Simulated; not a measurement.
# HfB2/SiC/Cd: conductance for both polarities, part 2 of 6

Wanted: the change of resistance of HfB2/SiC/Cd with the barrier's polarity. The lower electrode is HfB2 AlB2(0001), the upper one Cd hcp(0001); the barrier is SiC wurtzite(0001) (whole bilayers). In the first transport cell, after relaxation, the nearest pair of electrode and barrier is Hf–C at 2.51 Å, at a slant, at the lower face and Cd–Si at 3.13 Å, at a slant, at the upper one. All share a net of side 3.15 Å, which strains the lower electrode by +0.0 %, the upper one by +4.0 % and the barrier by +1.9 %, against typed lattice constants near PBE's. The first steps treat the bulk electrodes alone.

PBE DFT, plane waves, PAW files (the session's first sound run).

So far: The starting structure; The strained electrode, 3 atoms, electrode HfB2 AlB2(0001); Layer spacing of the electrode, 2 atoms, electrode Cd hcp(0001).

**4. Relaxation, polarity C face on the lower electrode**

System of this step: HfB2/SiC/Cd. The cell holds 18 atoms: 4 B, 2 Hf, 4 C, 4 Si and 4 Cd. Its edges and angles: a = 3.150 Å, b = 3.150 Å, c = 41.325 Å, α = 90.0°, β = 90.0°, γ = 120.0°. Vacuum lies along c.

Tunnelling depends exponentially on distance, so the interfaces are relaxed first. A short slab in vacuum serves: only the barrier and the layers next to it are taken over, and later cells can add or drop layers in the barrier's middle. The dipole correction removes the field that unlike faces would set up across the vacuum.

File input.yaml:

```yaml
crystal:
  lattice:
    - [3.15, 0.0, 0.0]
    - [-1.575, 2.7279800219, 0.0]
    - [0.0, 0.0, 41.3245191778]
  atoms:
    - { symbol: B, position: [0.33333333, 0.66666667, 0.1935896693] }
    - { symbol: B, position: [0.66666667, 0.33333333, 0.1935896693] }
    - { symbol: Hf, position: [0.0, 0.0, 0.2358164159] }
    - { symbol: B, position: [0.33333333, 0.66666667, 0.2780431625] }
    - { symbol: B, position: [0.66666667, 0.33333333, 0.2780431625] }
    - { symbol: Hf, position: [0.0, 0.0, 0.3202699091] }
    - { symbol: C, position: [0.33333333, 0.66666667, 0.3638685688] }
    - { symbol: Si, position: [0.66666667, 0.33333333, 0.3787540111] }
    - { symbol: C, position: [0.66666667, 0.33333333, 0.424378497] }
    - { symbol: Si, position: [0.33333333, 0.66666667, 0.4392639393] }
    - { symbol: C, position: [0.33333333, 0.66666667, 0.4848884252] }
    - { symbol: Si, position: [0.66666667, 0.33333333, 0.4997738675] }
    - { symbol: C, position: [0.66666667, 0.33333333, 0.5453983534] }
    - { symbol: Si, position: [0.33333333, 0.66666667, 0.5602837958] }
    - { symbol: Cd, position: [0.66666667, 0.33333333, 0.6052471844] }
    - { symbol: Cd, position: [0.33333333, 0.66666667, 0.6723015665] }
    - { symbol: Cd, position: [0.66666667, 0.33333333, 0.7393559486] }
    - { symbol: Cd, position: [0.33333333, 0.66666667, 0.8064103307] }
kpoints:
  mp_grid: { grid: [8, 8, 1] }
scf:
  occupations: { method: fermi_dirac, width: 0.1 }
  max_iter: 150
hamiltonian:
  xc: pbe
efield:
  axis: 3
  dipole_correction: true
relax:
  f_tol: 0.04
  max_steps: 90
output:
  forces: true
```

Launch:

```console
$ dft run input.yaml --threads 4 --pin off --max-ram 12288MiB --backend cpu --events-out ev --progress --plain --runs-dir out
```

Numbers of over 12 decimals in the logs are rounded to 6 here.

The program printed:

```text
[...]
Crystal: 18 atoms, lattice volume = 355.107 Å³
Basis set: ecut = 420 eV, 6883 PW (Γ), exchange–correlation on 48×48×576 points (8 copies of the dense FFT grid, shifted against one another)
Bands: 106, of which v1, the nominal top of the filled ones, is band 88 counted from 1 (87 counted from 0)
Symmetry: 6 space group operations
[...]
k-points: 10 of 64 (time reversal used)
[...]
SCF iter   1: F=—  HF=-68633.945977 eV  |F-HF|=—  |Δ(HF+E_count)|=         —  Δρ=8.19e-3  dr2=3.83e1  ethr=1.77e-3  p=0.079 e·Å  D=4.02e-2 V/Å  ΔV_dip=-1.66 eV  dr2_dipole=3.52e1  V_vac-E_F(+/−)=4.04/5.71 eV  ⟨swp⟩=9.7  Hψ=5167  notcnv=0  defer=17
efield: sawtooth ramp at fractional position 0.9500 (placed from the atoms, in the widest stretch of the axis that holds none; the zero of the levels goes with the place), width 0.1000; the density the first Hamiltonian is built on has a dipole p = 0.079 e·Å; the dipole correction subtracts the counter field D = 4.02e-2 V/Å, which shifts the + side's vacuum level by -1.66 eV against the − side's; the planar-averaged density in the ramp window peaks in size at 9.7e-5 e/Å³
[...]
SCF iter   2: F=—  HF=-68634.462201 eV  |F-HF|=—  |Δ(HF+E_count)|=   5.16e-1  Δρ=1.63e-2  dr2=1.60e2  ethr=1.77e-3  p=0.164 e·Å  D=8.34e-2 V/Å  ΔV_dip=-3.45 eV  dr2_dipole=1.82e2  V_vac-E_F(+/−)=3.43/6.88 eV  ⟨swp⟩=3.3  Hψ=1430  notcnv=0  defer=47  recentre
[...]
SCF iter   8: F=-68633.550589 eV  HF=-68633.550605 eV  |F-HF|=1.63e-5  |Δ(HF+E_count)|=   9.59e-6  Δρ=3.84e-5  dr2=1.55e-5  ethr=2.27e-8  p=0.110 e·Å  D=5.61e-2 V/Å  ΔV_dip=-2.32 eV  dr2_dipole=2.56e-6  V_vac-E_F(+/−)=3.92/6.24 eV  ⟨swp⟩=5.1  Hψ=4041  notcnv=0
SCF 1 converged in 8 iterations: F = -68633.550589 eV  dr2 = 1.55e-5
[...]
relax step   1: F+E_penalty+E_count = -68633.55058880 eV  Δ(F+E_penalty+E_count) = +0.000e0 eV  max|allowed force component| = 3.453e0 eV/Å  Δτ_max = 0.0000 Å  (8 SCF iters, dr2 threshold 4.00e-5 eV, accepted)
[...]
SCF iter   1: F=—  HF=-68634.219432 eV  |F-HF|=—  |Δ(HF+E_count)|=         —  Δρ=4.70e-3  dr2=5.01e-1  ethr=2.88e-4  p=0.110 e·Å  D=5.61e-2 V/Å  ΔV_dip=-2.32 eV  dr2_dipole=2.80e-1  V_vac-E_F(+/−)=3.91/6.23 eV  ⟨swp⟩=1.2  Hψ=3986  notcnv=0  defer=38
efield: sawtooth ramp at fractional position 0.9500 (handed on by an earlier solve), width 0.1000; the density the first Hamiltonian is built on has a dipole p = 0.110 e·Å; the dipole correction subtracts the counter field D = 5.61e-2 V/Å, which shifts the + side's vacuum level by -2.32 eV against the − side's; the planar-averaged density in the ramp window peaks in size at 6.5e-6 e/Å³
[...]
SCF iter   2: F=—  HF=-68634.195975 eV  |F-HF|=—  |Δ(HF+E_count)|=   2.35e-2  Δρ=2.71e-3  dr2=7.61e-2  ethr=2.85e-4  p=0.107 e·Å  D=5.47e-2 V/Å  ΔV_dip=-2.26 eV  dr2_dipole=4.72e-2  V_vac-E_F(+/−)=3.89/6.15 eV  ⟨swp⟩=2.2  Hψ=1621  notcnv=0  defer=38
[...]
SCF iter   7: F=-68634.186163 eV  HF=-68634.186165 eV  |F-HF|=1.99e-6  |Δ(HF+E_count)|=   3.02e-5  Δρ=2.59e-5  dr2=6.16e-6  ethr=5.68e-8  p=0.106 e·Å  D=5.38e-2 V/Å  ΔV_dip=-2.22 eV  dr2_dipole=9.77e-7  V_vac-E_F(+/−)=3.90/6.13 eV  ⟨swp⟩=3.9  Hψ=4396  notcnv=0
SCF 2 converged in 7 iterations: F = -68634.186163 eV  dr2 = 6.16e-6
relax step   2: F+E_penalty+E_count = -68634.18616281 eV  Δ(F+E_penalty+E_count) = -6.356e-1 eV  max|allowed force component| = 1.596e0 eV/Å  Δτ_max = 0.1961 Å  (7 SCF iters, dr2 threshold 1.00e-4 eV, accepted)
[...]
SCF iter   7: F=-68634.459962 eV  HF=-68634.459967 eV  |F-HF|=4.41e-6  |Δ(HF+E_count)|=   1.73e-5  Δρ=2.57e-5  dr2=6.70e-6  ethr=5.68e-8  p=0.101 e·Å  D=5.16e-2 V/Å  ΔV_dip=-2.13 eV  dr2_dipole=2.36e-7  V_vac-E_F(+/−)=3.94/6.07 eV  ⟨swp⟩=3.3  Hψ=4380  notcnv=0
SCF 3 converged in 7 iterations: F = -68634.459962 eV  dr2 = 6.70e-6
[...]
relax step   3: F+E_penalty+E_count = -68634.45996246 eV  Δ(F+E_penalty+E_count) = -2.738e-1 eV  max|allowed force component| = 4.820e-1 eV/Å  Δτ_max = 0.1949 Å  (7 SCF iters, dr2 threshold 1.00e-4 eV, accepted)
[...]
relax step   4: F+E_penalty+E_count = -68634.55321790 eV  Δ(F+E_penalty+E_count) = -9.326e-2 eV  max|allowed force component| = 1.711e-1 eV/Å  Δτ_max = 0.1919 Å  (6 SCF iters, dr2 threshold 2.12e-5 eV, accepted)
[...]
relax step   5: F+E_penalty+E_count = -68634.57214029 eV  Δ(F+E_penalty+E_count) = -1.892e-2 eV  max|allowed force component| = 1.534e-1 eV/Å  Δτ_max = 0.1597 Å  (8 SCF iters, dr2 threshold 2.67e-6 eV, accepted)
[...]
relax step   6: F+E_penalty+E_count = -68634.57410505 eV  Δ(F+E_penalty+E_count) = -1.965e-3 eV  max|allowed force component| = 5.019e-2 eV/Å  Δτ_max = 0.0348 Å  (7 SCF iters, dr2 threshold 2.97e-6 eV, accepted)
SCF iter   1: F=—  HF=-68634.574346 eV  |F-HF|=—  |Δ(HF+E_count)|=         —  Δρ=2.57e-4  dr2=2.02e-3  ethr=2.13e-6  p=0.100 e·Å  D=5.08e-2 V/Å  ΔV_dip=-2.10 eV  dr2_dipole=4.42e-4  V_vac-E_F(+/−)=3.96/6.06 eV  ⟨swp⟩=2.1  Hψ=1984  notcnv=0  defer=57
[...]
SCF iter   7: F=-68634.574234 eV  HF=-68634.574234 eV  |F-HF|=2.01e-8  |Δ(HF+E_count)|=   2.89e-8  Δρ=1.23e-6  dr2=2.73e-8  ethr=5.68e-11  p=0.100 e·Å  D=5.08e-2 V/Å  ΔV_dip=-2.10 eV  dr2_dipole=9.28e-9  V_vac-E_F(+/−)=3.96/6.06 eV  ⟨swp⟩=4.8  Hψ=3427  notcnv=0
SCF 7 converged in 7 iterations: F = -68634.574234 eV  dr2 = 2.73e-8
relax step   7: F+E_penalty+E_count = -68634.57423359 eV  Δ(F+E_penalty+E_count) = -1.285e-4 eV  max|allowed force component| = 1.315e-2 eV/Å  Δτ_max = 0.0040 Å  (7 SCF iters, accepted)
SCF converged after 7 iterations
Free energy (F): -68634.574234 eV
[...]
Internal energy: -68634.401647 eV  (E = F + TS)
E sigma→0 (E₀):  -68634.487940 eV
Entropy (-TS):   -0.172587 eV (-9.588 meV/atom)
Fermi energy:    7.843248 eV
Dipole field:    D = 0.050901 V/Å  (p = 0.099891 e·Å, saw-weighted, corrected)
Work function:   Φ+ = 3.9621 eV   Φ− = 6.0656 eV
Levels:          The Fermi level and band energies are counted from a zero that moves with the ramp; work functions are not
[...]
--- Forces (eV/Å), atoms counted from 1 ---
  atom   1  B     -0.00000000     0.00000000    -0.00022337
  atom   2  B      0.00000000    -0.00000000    -0.00006970
  atom   3  Hf     0.00000000    -0.00000000     0.00060415
  atom   4  B     -0.00000000     0.00000000    -0.00067371
  atom   5  B      0.00000000    -0.00000000    -0.00115741
  atom   6  Hf     0.00000000    -0.00000000    -0.00099830
  atom   7  C     -0.00000000     0.00000000     0.00549435
  atom   8  Si     0.00000000    -0.00000000    -0.00599942
  atom   9  C      0.00000000    -0.00000000     0.00132809
  atom  10  Si    -0.00000000     0.00000000     0.00298544
  atom  11  C     -0.00000000     0.00000000    -0.00172614
  atom  12  Si     0.00000000    -0.00000000     0.01063730
  atom  13  C      0.00000000    -0.00000000    -0.01315208
  atom  14  Si    -0.00000000     0.00000000     0.00012564
  atom  15  Cd     0.00000000    -0.00000000     0.00235408
  atom  16  Cd     0.00000000    -0.00000000     0.00013430
  atom  17  Cd    -0.00000000     0.00000000    -0.00009243
  atom  18  Cd     0.00000000    -0.00000000     0.00035833
  max |Σ_I F_I| component: 7.09e-5 eV/Å
--- Relaxed structure (7 steps of the walk, 7 accepted, 0 SCFs on fresh bases) ---
  F+E_penalty+E_count = -68634.57423359 eV   max|allowed force component| = 1.315e-2 eV/Å
  atoms:
    - { symbol: B, position: [0.333333, 0.666667, 0.193607] }
    - { symbol: B, position: [0.666667, 0.333333, 0.193762] }
    - { symbol: Hf, position: [-1.2531175140289722e-18, 0, 0.233235] }
    - { symbol: B, position: [0.333333, 0.666667, 0.275786] }
    - { symbol: B, position: [0.666667, 0.333333, 0.276252] }
    - { symbol: Hf, position: [-1.4968850561511829e-18, 0, 0.317187] }
    - { symbol: C, position: [0.333333, 0.666667, 0.359153] }
    - { symbol: Si, position: [0.666667, 0.333333, 0.374561] }
    - { symbol: C, position: [0.666667, 0.333333, 0.420521] }
    - { symbol: Si, position: [0.333333, 0.666667, 0.435604] }
    - { symbol: C, position: [0.333333, 0.666667, 0.481649] }
    - { symbol: Si, position: [0.666667, 0.333333, 0.496877] }
    - { symbol: C, position: [0.666667, 0.333333, 0.543138] }
    - { symbol: Si, position: [0.333333, 0.666667, 0.558926] }
    - { symbol: Cd, position: [0.666667, 0.333333, 0.620563] }
    - { symbol: Cd, position: [0.333333, 0.666667, 0.682970] }
    - { symbol: Cd, position: [0.666667, 0.333333, 0.744973] }
    - { symbol: Cd, position: [0.333333, 0.666667, 0.810512] }
```

Wall time 63 s (4 threads of Arm Neoverse V1, shared host); peak memory 1.2 GiB.

Relaxation path:

| step | energy less that of the first step (eV) | largest force component (eV/Å) |
| --- | --- | --- |
| 1 | 0.0000 | 3.4531 |
| 2 | -0.6356 | 1.5956 |
| 3 | -0.9094 | 0.4820 |
| 4 | -1.0026 | 0.1711 |
| 5 | -1.0216 | 0.1534 |
| 6 | -1.0235 | 0.0502 |
| 7 | -1.0236 | 0.0131 |

The run keeps the 6 symmetry operations that it works with, so distortions that break them were not tested.

The atoms that moved most (Å):

| atom | dx | dy | dz | length |
| --- | --- | --- | --- | --- |
| Cd15 | 0.000 | 0.000 | 0.633 | 0.633 |
| Cd16 | 0.000 | 0.000 | 0.441 | 0.441 |
| Cd17 | 0.000 | 0.000 | 0.232 | 0.232 |
| C7 | 0.000 | 0.000 | -0.195 | 0.195 |
| Si8 | 0.000 | 0.000 | -0.173 | 0.173 |
| Cd18 | 0.000 | 0.000 | 0.169 | 0.169 |
| C9 | 0.000 | 0.000 | -0.159 | 0.159 |
| Si10 | 0.000 | 0.000 | -0.151 | 0.151 |

Numbers from this step:

```
free energy               : -68634.5742 eV
Fermi energy              : 7.843 eV
work function, upper face : 3.962 eV
work function, lower face : 6.066 eV
dipole moment             : 0.09989 e·Å
dipole field              : 0.05090 V/Å
```

The largest force component on a free atom ends at 0.013 eV/Å. The work functions of the outer faces are 6.07 and 3.96 eV.

(Continued in part 3 of 6.)

[Logs are printed without paths, hosts, clocks, repeated set-up lines and the standing remarks that a program may print on its own settings, such as how far it seeks lower states.]

[Hosts, paths, dates, database ids (printed as entryN), source tags and the programs' standing remarks are cut or masked in the printed files.]
